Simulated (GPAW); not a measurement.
# Calculated records

```
Quasiparticle gap of YN (honeycomb monolayer) in GPAW
1.0
     3.72894    0.00000    0.00000
    -1.86447    3.22936    0.00000
     0.00000    0.00000   11.40000
Y N
1 1
Direct
  0.33333 0.66667 0.49993
  0.66667 0.33333 0.50010
# method: DFT, LDA, plane waves, PAW (and 1 further level or step)
# program: GPAW 26.7.0
# settings of one run: cutoff 700 eV, GPAW PAW setups 1.2.1 data release, 9×9×1 k-mesh
# cost: 4 runs, 4.3 min in all on 8 MPI ranks of Arm Neoverse V1, shared host (the runs of this entry)
# notes: Values taken over the cell’s volume include its vacuum. The start is a generated structure, not a measured one. Limits: no spin-orbit coupling. Bands and cutoff are finite, so the gap is not at the basis limit. The miss can reach some tenths of an eV and take either sign; the mesh is an error of its own.
# LDA gap: 0.59 eV, indirect
# G0W0 gap on the mesh: 2.15 eV
# GW settings: 9×9×1 mesh, 103 bands, screening to 48 eV, full frequency, Hilbert transform
# known limits: not at the basis limit; no spin-orbit coupling
```

[Paths, hosts, dates, memory and timing lines, banners, echoed tables and standing remarks are left out of the program output.]

[Logs are printed without paths, hosts, clocks, repeated set-up lines and the standing remarks that a program may print on its own settings, such as how far it seeks lower states.]

[Runs of the session that timed out or met a known fault of the program may be left out.]

[Hosts, paths, dates, database ids (printed as entryN), source tags and the programs' standing remarks are cut or masked in the printed files.]
